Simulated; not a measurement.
# Dielectric response of RbCl (110) films, part 5 of 5

Aim: the electronic and static ε of rocksalt RbCl (110) from films of several thicknesses in a field.

Plane-wave DFT, PBE, built-in PAW (the session's first sound run).

So far. Step 23 (Response with the atoms relaxed, 24 atoms, units 12): The induced dipole is that of a conductor 25.00 Å thick. Step 26 (The bulk crystal): The gap is 5.00 eV.

## (27) Band edges against the vacuum, levels PBE

This step: plane-wave DFT, PBE, built-in PAW; band edges against the vacuum, bulk levels by PBE.

System of this step: RbCl (110), 12 units. The cell holds 24 atoms: 12 Rb and 12 Cl. Its edges and angles: a = 4.653 Å, b = 6.580 Å, c = 43.590 Å, α = 90.0°, β = 90.0°, γ = 90.0°. It derives from RbCl (rocksalt RbCl). Vacuum lies along c.

The averaged potential in the middle of the thickest slab ties the bulk's levels to the vacuum level.

Input file align.yaml:

```yaml
surface:
  bulk: { run: bulk.run }
  slab: { run: end12.run, axis: 3 }
  face: plus
  period: 2.32638
```

On the command line:

```bash
$ dft align-bands align.yaml -- --threads 4 --pin off
```

Numbers of over 12 decimals in the logs are rounded to 6 here.

The log of the run:

```text
plus face
ionisation energy 5.976 eV
electron affinity 0.974 eV
  bulk: levels by pbe on the potential of pbe; from 20.63 to 22.96 Å its average varies by 0.3228 eV and climbs by +0.0000; the bulk's density to 3.33 % (its layers are strained against the bulk's: take a thicker slab or side, or run the bulk at their strain)
  vacuum: slopes by 0.0000 eV/Å; line-up 5.4000 eV
  the slab's own level stands +0.348 eV from the bulk's
  of the slab's run: its band edges are its mesh's, and a band can turn off it. A run with kpoints.band_path: { path: [VBM, CBM], npoints: 1 } finds the zone's; about 21.795 Å the layers repeat after 2.4038 Å and not after the period of 2.3264 Å: give that distance, and run the bulk at this side's strain, or take a thicker slab or side; the potential's macroscopic average varies by 0.3228 eV from 20.632 to 22.958 Å, more than 0.03 eV: the crystal is too thin there to have an interior, or the window reaches out of it, or the period is not the layers'
```

Elapsed: 0.07 s, on 4 threads of Arm Neoverse V1, shared host.

This step gave:

```yaml
ionisation_energy: 5.976 eV
electron_affinity: 0.9736 eV
slab_level_shift: 0.3483 eV
```

Check by hand: ionisation energy less affinity, 5.98 − (0.97) = 5.00 eV, is the bulk gap at this level.

The program warns that the averaged potential varies by 0.32 eV in the slab's middle, which these edges carry as an error.

## (28) The bulk with HSE06, k-mesh 6×6×6

This step: plane-wave DFT, HSE06, built-in PAW.

System of this step: rocksalt RbCl. Symmetry: Fm-3m, No. 225, cubic system. Conventional cell: a = 6.580 Å, b = 6.580 Å, c = 6.580 Å, α = 90.00°, β = 90.00°, γ = 90.00°. Nearest to Rb lie 6 Cl at 3.29 Å. Cl has 6 Rb at 3.29 Å nearest. Farther neighbours and most contacts between anions are not listed.

A hybrid functional removes part of the gap error, and is affordable in the small bulk cell.

Input file input.yaml:

```yaml
crystal:
  lattice:
    - [0.0, 3.29, 3.29]
    - [3.29, 0.0, 3.29]
    - [3.29, 3.29, 0.0]
  atoms:
    - { symbol: Rb, position: [0.0, 0.0, 0.0] }
    - { symbol: Cl, position: [0.5, 0.5, 0.5] }
kpoints:
  mp_grid: { grid: [6, 6, 6] }
hamiltonian:
  xc: hse06
scf:
  occupations: { method: fixed }
  convergence: { dr2_threshold: 1.0e-08 }
output:
  eigenvalues: true
checkpoint:
  write: bulk-hse.run
  compress: false
  write_wavefunctions: false
```

On the command line:

```bash
$ dft run input.yaml --threads 4 --pin off --max-ram 8192MiB --backend cpu --events-out ev --progress --plain --runs-dir out
```

The log of the run:

```text
[...]
davidson cushion auto → on  (no smearing: the cushion is to keep the highest requested band from converging to the state above it; pin scf.eigensolver.cushion to override)
Crystal: 2 atoms, lattice volume = 71.223 Å³
Basis set: ecut = 420 eV, 1411 PW (Γ)
Bands: 12, of which v1, the nominal top of the filled ones, is band 8 counted from 1 (7 counted from 0)
Symmetry: 48 space group operations
[...]
k-points: 16 of 216
[...]
SCF iter   1: F=—  HF=-4350.754103 eV  |F-HF|=—  |Δ(HF+E_count)|=         —  Δρ=1.01e-3  dr2=8.11e-4  ethr=1.77e-3  ⟨swp⟩=2.0  Hψ=1461  notcnv=0
[...]
SCF iter   2: F=-4350.753848 eV  HF=-4350.753857 eV  |F-HF|=9.19e-6  |Δ(HF+E_count)|=   2.46e-4  Δρ=2.33e-4  dr2=3.13e-5  ethr=2.07e-7  ⟨swp⟩=3.4  Hψ=1126  notcnv=0  defer=3
SCF 1 stopped early in 2 iterations: F = -4350.753848 eV  dr2 = 3.13e-5
[...]
Exchange kernel: α = 0.2500, screened, ω = 0.2079 Å⁻¹, Wigner–Seitz truncation, v(0) = 1046.9087 eV·Å³, q-mesh 6×6×6, nearest image of the exchange supercell L = 27.92 Å, pair-density grid 18×18×18, without the augmentation charges, whose exchange is taken in its separable form by FFT convolution over the k-point mesh (sized by the pseudopotential files, 27×27×27 at the most), smooth part of the exact exchange by density-matrix convolution
Frozen-core exchange: fock
SCF iter   1: F=—  HF=-4354.019070 eV  |F-HF|=—  |Δ(HF+E_count)|=         —  Δρ=2.20e-3  dr2=3.08e-3  ethr=1.96e-6  ⟨swp⟩=7.4  Hψ=1029  notcnv=0
[...]
SCF iter   4: F=-4354.019660 eV  HF=-4354.019660 eV  |F-HF|=2.61e-7  |Δ(HF+E_count)|=   3.15e-5  Δρ=3.18e-5  dr2=1.47e-6  ethr=7.05e-7  ⟨swp⟩=3.0  Hψ=531  notcnv=0
SCF 2 stopped early in 4 iterations: F = -4354.019660 eV  dr2 = 1.47e-6
hybrid outer 1: dexx = +1.672e-3 eV, tail = 4.83e-6 eV
[...]
Frozen-core exchange: fock
SCF iter   1: F=—  HF=-4354.019665 eV  |F-HF|=—  |Δ(HF+E_count)|=         —  Δρ=2.32e-5  dr2=6.49e-7  ethr=1.51e-7  ⟨swp⟩=3.3  Hψ=486  notcnv=0
[...]
SCF iter   3: F=-4354.019665 eV  HF=-4354.019665 eV  |F-HF|=3.42e-9  |Δ(HF+E_count)|=   1.17e-7  Δρ=2.82e-6  dr2=6.88e-9  ethr=5.64e-11  ⟨swp⟩=5.0  Hψ=707  notcnv=0  defer=8
SCF 3 converged in 3 iterations: F = -4354.019665 eV  dr2 = 6.88e-9
hybrid outer 2: dexx = +1.409e-7 eV, tail = 1.45e-8 eV, Δε = 1.05e-3 eV (about 6.77e-5 eV left of the loop's levels)
hybrid SCF converged: 2 outer / 7 inner (+2 warm-up), last move |dexx| = 1.41e-7 eV, tail = 1.45e-8 eV
[...]
Free energy (F): -4354.019665 eV
Frozen-core exchange: fock
[...]
Internal energy: -4354.019665 eV  (E = F + TS)
E sigma→0 (E₀):  -4354.019665 eV
Fermi energy:    0.021717 eV
[...]
--- Band table (eV; the first three rows and the last of 16) ---
  k-point 0: bands = [... 4 lower, -8.3531, 0.0217, 0.0217, 0.0217, 6.3206, 9.4246, 9.4246, 9.4246]
  k-point 1: bands = [... 4 lower, -8.3445, -0.2331, -0.0701, -0.0701, 6.9495, 9.2180, 9.7842, 9.7842]
  k-point 2: bands = [... 4 lower, -8.3277, -0.6697, -0.2451, -0.2451, 8.3082, 9.1932, 10.7838, 10.7838]
  k-point 15: bands = [... 4 lower, -8.3674, -0.3506, -0.2728, -0.1619, 8.2413, 9.9505, 10.3114, 11.4202]
```

It took 8.5 s on 4 threads; peak memory 1.6 GiB.

Numbers from this step:

| Quantity | Value |
| --- | --- |
| gap on the k-mesh | 6.299 eV |

The gap is 6.30 eV.

## (29) Band edges against the vacuum, levels HSE06

This step: plane-wave DFT, PBE, built-in PAW; band edges against the vacuum, bulk levels by HSE06.

System of this step: RbCl (110), 12 units. The cell holds 24 atoms: 12 Rb and 12 Cl. Cell: a = 4.653 Å, b = 6.580 Å, c = 43.590 Å, α = 90.0°, β = 90.0°, γ = 90.0°. It derives from RbCl (rocksalt RbCl). Vacuum lies along c.

The same line-up with the hybrid's levels.

Input file align.yaml:

```yaml
surface:
  bulk: { run: bulk.run, levels_from: { run: bulk-hse.run } }
  slab: { run: end12.run, axis: 3 }
  face: plus
  period: 2.32638
```

On the command line:

```bash
$ dft align-bands align.yaml -- --threads 4 --pin off
```

The log of the run:

```text
plus face
ionisation energy 6.960 eV
electron affinity 0.661 eV
  bulk: levels by hse06 on the potential of pbe; from 20.63 to 22.96 Å its average varies by 0.3228 eV and climbs by +0.0000; the bulk's density to 3.33 % (its layers are strained against the bulk's: take a thicker slab or side, or run the bulk at their strain)
  vacuum: slopes by 0.0000 eV/Å; line-up 5.4000 eV
  of the bulk's run: of the levels' run: its band edges are its mesh's, and a band can turn off it. A run with kpoints.band_path: { path: [VBM, CBM], npoints: 1 } finds the zone's; its band edges are of a coarser mesh than the slab's or the interface's, whose density can shift them: a run under levels_from is taken as it is
[...]
```

Run time: 0.09 s. Hardware: 4 threads.

Numbers from this step:

```
ionisation energy : 6.960 eV
electron affinity : 0.6611 eV
```

Check by hand: ionisation energy less affinity, 6.96 − (0.66) = 6.30 eV, is the bulk gap at this level.

The program warns that the averaged potential varies by 0.32 eV in the slab's middle, which these edges carry as an error.

## (30) The same run with other settings

This step: plane-wave DFT, PBE, built-in PAW.

System of this step: RbCl (110), 5 units. The cell holds 10 atoms: 5 Rb and 5 Cl. Its edges and angles: a = 4.653 Å, b = 6.580 Å, c = 27.306 Å, α = 90.0°, β = 90.0°, γ = 90.0°. It derives from RbCl (rocksalt RbCl). Vacuum lies along c.

A run with a changed input: it repeats the earlier run at 0.1 V/Å, 5 units with kpoints.mp_grid.grid from [6, 4, 1] to [3, 2, 1].

Input file input.yaml:

```yaml
crystal:
  lattice:
    - [4.65276262, 0.0, 0.0]
    - [0.0, 6.58, 0.0]
    - [0.0, 0.0, 27.3055252404]
  atoms:
    - { symbol: Rb, position: [0.5, 0.5, 0.3285007234] }
    - { symbol: Cl, position: [0.5, 0.0, 0.3269505507] }
    - { symbol: Rb, position: [0.0, 0.0, 0.4104011226] }
    - { symbol: Cl, position: [0.0, 0.5, 0.4108835682] }
    - { symbol: Rb, position: [0.5, 0.5, 0.4999999986] }
    - { symbol: Cl, position: [0.5, 0.0, 0.5000000022] }
    - { symbol: Rb, position: [0.0, 0.0, 0.589598876] }
    - { symbol: Cl, position: [0.0, 0.5, 0.5891164331] }
    - { symbol: Rb, position: [0.5, 0.5, 0.6714992749] }
    - { symbol: Cl, position: [0.5, 0.0, 0.6730494503] }
kpoints:
  mp_grid: { grid: [3, 2, 1] }
hamiltonian:
  xc: pbe
scf:
  occupations: { method: fixed }
  convergence: { dr2_threshold: 1.0e-10 }
efield:
  axis: 3
  dipole_correction: true
  ramp_position: 0.97
  ramp_width: 0.06
  amplitude: 0.1
output:
  write_potential: true
  write_density: true
  volumetric_format: npy
```

On the command line:

```bash
$ dft run input.yaml --threads 4 --pin off --max-ram 8192MiB --backend cpu --events-out ev --progress --plain --runs-dir out
```

The log of the run:

```text
[...]
Crystal: 10 atoms, lattice volume = 835.964 Å³
Basis set: ecut = 420 eV, 16305 PW (Γ)
Bands: 50, of which v1, the nominal top of the filled ones, is band 40 counted from 1 (39 counted from 0)
Symmetry: 4 space group operations
k-points: 4 of 6
[...]
SCF iter   1: F=—  HF=-21755.812116 eV  |F-HF|=—  |Δ(HF+E_count)|=         —  Δρ=1.83e-2  dr2=8.10e0  ethr=3.10e-3  p=0.205 e·Å  D=4.44e-2 V/Å  ΔV_dip=-1.21 eV  dr2_dipole=3.81e-3  V_vac-E_F(+/−)=10.11/8.83 eV  ⟨swp⟩=5.2  Hψ=691  notcnv=0  defer=30
[...]
SCF iter  11: F=-21752.930003 eV  HF=-21752.930003 eV  |F-HF|=1.46e-11  |Δ(HF+E_count)|=  3.93e-10  Δρ=5.28e-8  dr2=1.47e-11  ethr=1.00e-12  p=0.120 e·Å  D=2.60e-2 V/Å  ΔV_dip=-0.71 eV  dr2_dipole=6.26e-14  V_vac-E_F(+/−)=6.27/4.48 eV  ⟨swp⟩=19.8  Hψ=1257  notcnv=0
SCF 1 converged in 11 iterations: F = -21752.930003 eV  dr2 = 1.47e-11
[...]
SCF converged after 11 iterations
[...]
Free energy (F): -21752.930003 eV
[...]
Internal energy: -21752.930003 eV  (E = F + TS)
E sigma→0 (E₀):  -21752.930003 eV
Fermi energy:    -2.362715 eV
Dipole field:    D = 0.025974 V/Å  (p = 0.119994 e·Å, saw-weighted, corrected)
Work function:   not extracted (applied field tilts the vacuum); planar V_es + V_field profile in the machine report
[...]
--- Band table (eV) ---
  k-point 0: bands = [... 36 lower, -2.7592, -2.5788, -2.5726, -2.3627, 1.4245, 1.9511, 2.5403, 2.9333, ... 6 higher]
  k-point 1: bands = [... 36 lower, -2.9264, -2.7803, -2.5808, -2.3835, 2.0409, 2.6131, 2.9457, 3.3630, ... 6 higher]
  k-point 2: bands = [... 36 lower, -2.9101, -2.6030, -2.5566, -2.5144, 2.3495, 2.9726, 3.4147, 3.4574, ... 6 higher]
  k-point 3: bands = [... 36 lower, -2.9289, -2.8862, -2.6245, -2.5325, 2.7608, 3.3645, 3.7018, 4.0636, ... 6 higher]
```

Run time: 8.1 s. Hardware: 4 threads; peak memory 0.96 GiB; 23 s of CPU time.

```tsv
quantity	this run	earlier run	difference
dipole along the normal (e·Å)	0.1200	0.1200	3.5e-5
gap on the k-mesh (eV)	3.787	3.793	-0.0054
```

Nothing in the table moves by 0.01 in its unit (for the dipole 0.5 % and 5e-5 e·Å).

The change did no harm here.

## (31) Varying the input: efield.ramp_width = 0.15

Another changed input: it repeats the earlier run at 0.1 V/Å, 5 units with efield.ramp_width from 0.06 to 0.15.

Edit input.yaml of step 30 so:

```diff
@@ -17,3 +17,3 @@
 kpoints:
-  mp_grid: { grid: [3, 2, 1] }
+  mp_grid: { grid: [6, 4, 1] }
 hamiltonian:
@@ -27,3 +27,3 @@
   ramp_position: 0.97
-  ramp_width: 0.06
+  ramp_width: 0.15
   amplitude: 0.1
```

The log of the run:

```text
[...]
Crystal: 10 atoms, lattice volume = 835.964 Å³
Basis set: ecut = 420 eV, 16305 PW (Γ)
Bands: 50, of which v1, the nominal top of the filled ones, is band 40 counted from 1 (39 counted from 0)
Symmetry: 4 space group operations
k-points: 12 of 24
[...]
SCF iter   1: F=—  HF=-21755.830591 eV  |F-HF|=—  |Δ(HF+E_count)|=         —  Δρ=1.82e-2  dr2=8.09e0  ethr=3.10e-3  p=0.205 e·Å  D=4.44e-2 V/Å  ΔV_dip=-1.21 eV  dr2_dipole=3.85e-3  V_vac-E_F(+/−)=10.11/9.07 eV  ⟨swp⟩=6.4  Hψ=2357  notcnv=0  defer=85
[...]
SCF iter  11: F=-21752.956224 eV  HF=-21752.956224 eV  |F-HF|=2.91e-11  |Δ(HF+E_count)|=  4.07e-10  Δρ=5.93e-8  dr2=1.75e-11  ethr=1.00e-12  p=0.120 e·Å  D=2.60e-2 V/Å  ΔV_dip=-0.71 eV  dr2_dipole=1.84e-14  V_vac-E_F(+/−)=6.28/4.74 eV  ⟨swp⟩=21.1  Hψ=3791  notcnv=0
SCF 1 converged in 11 iterations: F = -21752.956224 eV  dr2 = 1.75e-11
[...]
SCF converged after 11 iterations
[...]
Free energy (F): -21752.956224 eV
[...]
Internal energy: -21752.956224 eV  (E = F + TS)
E sigma→0 (E₀):  -21752.956224 eV
Fermi energy:    -2.459607 eV
Dipole field:    D = 0.025965 V/Å  (p = 0.119953 e·Å, saw-weighted, corrected)
Work function:   not extracted (applied field tilts the vacuum); planar V_es + V_field profile in the machine report
[...]
--- Band table (eV; the first three rows and the last of 12) ---
  k-point 0: bands = [... 36 lower, -2.8563, -2.6759, -2.6691, -2.4596, 1.3364, 1.8612, 2.5295, 2.9759, ... 6 higher]
  k-point 1: bands = [... 36 lower, -2.8668, -2.8595, -2.6715, -2.4700, 1.5992, 2.1455, 2.8037, 3.1329, ... 6 higher]
  k-point 2: bands = [... 36 lower, -3.0232, -2.8773, -2.6772, -2.4804, 1.9523, 2.5222, 2.8834, 3.3425, ... 6 higher]
  k-point 11: bands = [... 36 lower, -3.0341, -2.9725, -2.7771, -2.6254, 3.2017, 3.7257, 3.7583, 4.1303, ... 6 higher]
```

It took 19 s on 4 threads; peak memory 1.4 GiB; 72 s of CPU time.

This step gave:

```
gap on the k-mesh       : 3.796 eV
dipole along the normal : 0.1200 e·Å
```

```tsv
quantity	this run	earlier run	difference
dipole along the normal (e·Å)	0.1200	0.1200	-5.0e-6
gap on the k-mesh (eV)	3.796	3.793	0.0034
```

Nothing in the table moves by 0.01 in its unit (for the dipole 0.5 % and 5e-5 e·Å).

## (32) What came out

| Item | Value |
| --- | --- |
| electronic ε from the thickness series | 2.31 |
| static ε from the thickness series | 5.34 |
| local electronic ε, middle of 12 units | 2.31 |
| ionisation energy, levels by PBE | 5.98 eV |
| electron affinity, levels by PBE | 0.974 eV |
| ionisation energy, levels by HSE06 | 6.96 eV |
| electron affinity, levels by HSE06 | 0.661 eV |

In words: The films give an electronic ε of 2.31 and a static ε of 5.34. The slope of the series and the field inside the thickest film give 2.31 and 2.31, in agreement. Ions raise ε from 2.31 to 5.34. The static value rests on two thicknesses alone. HSE06 levels deepen the valence edge by 0.98 eV on the same PBE surface dipole. The alignment warns that the averaged potential still varies by 0.32 eV in the slab's middle, which the band edges carry as an error. The in-plane lattice constants are held at typed bulk values. Semilocal functionals tend to overestimate the electronic ε a little.

[Logs are printed without paths, hosts, clocks, repeated set-up lines and the standing remarks that a program may print on its own settings, such as how far it seeks lower states.]

[Hosts, paths, dates, database ids (printed as entryN), source tags and the programs' standing remarks are cut or masked in the printed files.]

[Maps of the electrostatic potential energy from the program leave out the sawtooth potential of an applied field or a dipole correction, so their vacuum need not be flat; planar profiles and work functions include it.]
